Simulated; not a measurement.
# Decaying states in the gap of HfZrN2Cl2, part 2 of 2

A new crystal, HfZrN2Cl2: structure, gap and complex bands. It is built by putting Zr for part of the Hf in the HfNCl structure of space group R-3m, with the volume rescaled by atomic radii. The parent structure comes from the Materials Project.

PBE DFT, plane waves, PAW files (the session's first sound run).

So far, gap on path (eV): step 3 (the bulk crystal and its band edges) 2.03.

The structure was built from a prototype and need not be the compound's stable phase.

### 6. Band edges at another level, cutoff 500 eV

This step: r2SCAN DFT, plane waves, PAW files.

The edges again with r2SCAN, at the same atoms. Against that run the cutoff is 500 eV against 420.

The input, input.yaml:

```yaml
crystal:
  lattice:
    - [1.8068593248, 1.0431907175, 10.2201847368]
    - [-1.8068593248, 1.0431907175, 10.2201847368]
    - [0.0, -2.0863814351, 10.2201847368]
  atoms:
    - { symbol: Zr, position: [0.8760706854, 0.8760706854, 0.8760706854] }
    - { symbol: Hf, position: [0.1241563022, 0.1241563022, 0.1241563022] }
    - { symbol: "N", position: [0.8049567488, 0.8049567488, 0.8049567488] }
    - { symbol: "N", position: [0.1944966096, 0.1944966096, 0.1944966096] }
    - { symbol: Cl, position: [0.6019504422, 0.6019504422, 0.6019504422] }
    - { symbol: Cl, position: [0.3983692118, 0.3983692118, 0.3983692118] }
kpoints:
  mp_grid: { grid: [8, 8, 8] }
  band_path: { path: [VBM, CBM], npoints: 30 }
scf:
  occupations: { method: fixed }
hamiltonian:
  xc: r2scan
output:
  eigenvalues: true
```

The run is started by

```
$ dft run input.yaml --threads 2 --pin off --max-ram 4096MiB --backend cpu --events-out ev --progress --plain --runs-dir out
```

The job ended after 33 s (2 threads of Intel Xeon Platinum 8559C (Emerald Rapids), shared host; peak memory 0.8 GiB).

Numbers from this step:

```yaml
free_energy: -22877.4912 eV
fermi_energy: 7.483 eV
gap_on_the_k_mesh: 2.443 eV
gap_on_path: 2.314 eV, by band count; negative where bands overlap
direct_gap_on_path: 2.592 eV
edge_places_on_path: 0, 1.159 1/A along the path
```

The electronic bands at the labelled points (eV, zero at the Fermi level (highest filled level under fixed occupations); v1 is the highest filled band, c1 the lowest empty one):

```
  point     v4     v3     v2     v1    c1    c2    c3    c4
    VBM  -1.49  -1.44  -1.44   0.00  3.41  3.41  4.10  4.64
halfway  -1.88  -1.70  -1.52  -0.54  3.58  4.14  4.75  4.99
    CBM  -2.18  -1.50  -1.43  -0.28  2.31  3.61  5.00  5.62
```

The searched edges give 2.31 eV, under the 2.44 eV of the mesh, which misses an edge.

For the gap on path, step 3 gave 2.03 eV; this run, with r2SCAN and cutoff 500 eV, gives 2.31 eV.

### 7. Complex bands at another level, cutoff 500 eV

This step: r2SCAN DFT, plane waves, PAW files; complex bands by layer matching along the plane's normal.

The complex bands at that level, over its own gap, at (0, 0) and (-0.0104, -0.3333).

The input, input.yaml:

```yaml
crystal:
  lattice:
    - [10.430971362, 0.0, 0.0]
    - [0.625970584, 3.559090236, 0.0]
    - [0.625970584, 1.724497459, 3.113395545]
  atoms:
    - { symbol: Zr, position: [0.6282120562, 0.1239293146, 0.1239293146] }
    - { symbol: Hf, position: [0.3724689066, 0.8758436978, 0.8758436978] }
    - { symbol: "N", position: [0.4148702464, 0.1950432512, 0.1950432512] }
    - { symbol: "N", position: [0.5834898288, 0.8055033904, 0.8055033904] }
    - { symbol: Cl, position: [0.8058513266, 0.3980495578, 0.3980495578] }
    - { symbol: Cl, position: [0.1951076354, 0.6016307882, 0.6016307882] }
kpoints:
  mp_grid: { grid: [8, 8, 8] }
scf:
  occupations: { method: fixed }
hamiltonian:
  xc: r2scan
output:
  eigenvalues: true
  transmission:
    leads: [[0, 0]]
    kpoints: [[0.0, 0.0], [-0.0104, -0.3333]]
    e_range: [-1.0, 3.31]
    de: 0.09
```

Run time: 69 s. Hardware: 2 threads; peak memory 1.7 GiB.

Numbers from this step:

```yaml
level_to_which_the_leads_are_filled: 1.222 eV from the Fermi level
decay_constant_at_the_filling_level_zone_centre: 0.3965 Å⁻¹
decay_constant_at_the_filling_level_slowest_listed_point: 0.3965 Å⁻¹
```

K parallel (0, 0); values up to 1.5 1/Å, a degenerate pair printed once or twice; energies at which all values exceed this have no row. Table of Im kz of the slowest decaying states by energy, zero at the highest filled level on the SCF mesh:

```csv
energy (eV),decay 1 (Å⁻¹),decay 2 (Å⁻¹),decay 3 (Å⁻¹),decay 4 (Å⁻¹)
-1.00,0.208,0.228,0.300,0.358
-0.82,0.0384,0.228,0.272,0.279
-0.55,0.201,0.249,0.320,0.403
-0.37,0.249,0.257,0.346,0.432
-0.19,0.255,0.284,0.369,0.450
-0.01,0.224,0.311,0.388,0.462
0.08,0.212,0.323,0.397,0.467
0.26,0.282,0.343,0.414,0.473
0.44,0.324,0.359,0.428,0.474
0.71,0.362,0.379,0.444,0.464
0.89,0.378,0.390,0.450,0.453
1.16,0.393,0.402,0.436,0.453
1.34,0.399,0.408,0.425,0.451
1.52,0.404,0.412,0.413,0.446
1.79,0.393,0.410,0.418,0.431
1.97,0.379,0.414,0.414,0.420
2.15,0.364,0.393,0.418,0.421
2.42,0.339,0.363,0.420,0.420
2.60,0.321,0.342,0.417,0.418
2.78,0.300,0.317,0.414,0.416
3.05,0.263,0.265,0.382,0.399
3.23,0.206,0.232,0.292,0.359
```

K parallel (-0.0104, -0.3333); values up to 1.5 1/Å, a degenerate pair printed once or twice; energies at which all values exceed this have no row. The Im kz of the slowest decaying states by energy, zero at the highest filled level on the SCF mesh:

| energy (eV) | decay 1 (Å⁻¹) | decay 2 (Å⁻¹) | decay 3 (Å⁻¹) | decay 4 (Å⁻¹) |
| --- | --- | --- | --- | --- |
| -1.00 | 0.0434 | 0.272 | 0.286 | 0.425 |
| -0.73 | 0.116 | 0.117 | 0.248 | 0.266 |
| -0.37 | 0.303 | 0.354 | 0.377 | 0.475 |
| -0.10 | 0.233 | 0.405 | 0.427 | 0.433 |
| -0.01 | 0.289 | 0.418 | 0.439 | 0.461 |
| 0.17 | 0.413 | 0.421 | 0.437 | 0.459 |
| 0.53 | 0.443 | 0.446 | 0.465 | 0.487 |
| 0.80 | 0.454 | 0.456 | 0.478 | 0.480 |
| 1.16 | 0.444 | 0.463 | 0.479 | 0.488 |
| 1.43 | 0.399 | 0.481 | 0.486 | 0.491 |
| 1.70 | 0.317 | 0.482 | 0.484 | 0.490 |
| 2.06 | 0.199 | 0.469 | 0.480 | 0.484 |
| 2.33 | 0.452 | 0.475 | 0.477 | 0.503 |
| 2.60 | 0.414 | 0.463 | 0.475 | 0.487 |
| 2.96 | 0.322 | 0.393 | 0.438 | 0.466 |
| 3.23 | 0.246 | 0.305 | 0.412 | 0.438 |

At the listed wavevectors the last open channel is at -0.01 eV and the next at +2.33 eV on the grid. At +1.25 eV, the grid energy nearest the filling level (the middle of the gap on the SCF mesh), the slowest state at the listed wavevectors decays with κ = 0.397 Å⁻¹, its amplitude falling by e over 2.5 Å; the first such run, plane (101), gave 0.376 Å⁻¹.

### 8. Results

```json
{
 "band gap": "2.03 eV",
 "least decay constant at mid-gap, normal to (101)": "0.376 Å⁻¹",
 "least decay constant on a mesh, normal to (101)": "0.369 Å⁻¹",
 "least decay constant, r2SCAN": "0.397 Å⁻¹"
}
```

What this shows: With PBE, the slowest decay at the wavevectors tried is κ = 0.376 Å⁻¹, normal to (101). Through such a film the transmission near mid-gap falls as exp(−2κd), a factor of ten every 3.1 Å. A free electron under a barrier of half the gap would need a mass of 0.53 mₑ to decay at this rate. With r2SCAN the gap goes from 2.03 to 2.31 eV and the decay constant, over the first 2 listed wavevectors (which shift with the band edges), from 0.376 to 0.397 Å⁻¹. The compound is made up by substitution; its stability against other phases and against distortions of the cell's symmetry was not tested. A semilocal functional narrows gaps, so real decay constants are likely larger.

[Logs are printed without paths, hosts, clocks, repeated set-up lines and the standing remarks that a program may print on its own settings, such as how far it seeks lower states.]

[Hosts, paths, dates, database ids (printed as entryN), source tags and the programs' standing remarks are cut or masked in the printed files.]

[New means built here by substitution; the compound itself may be known and measured.]
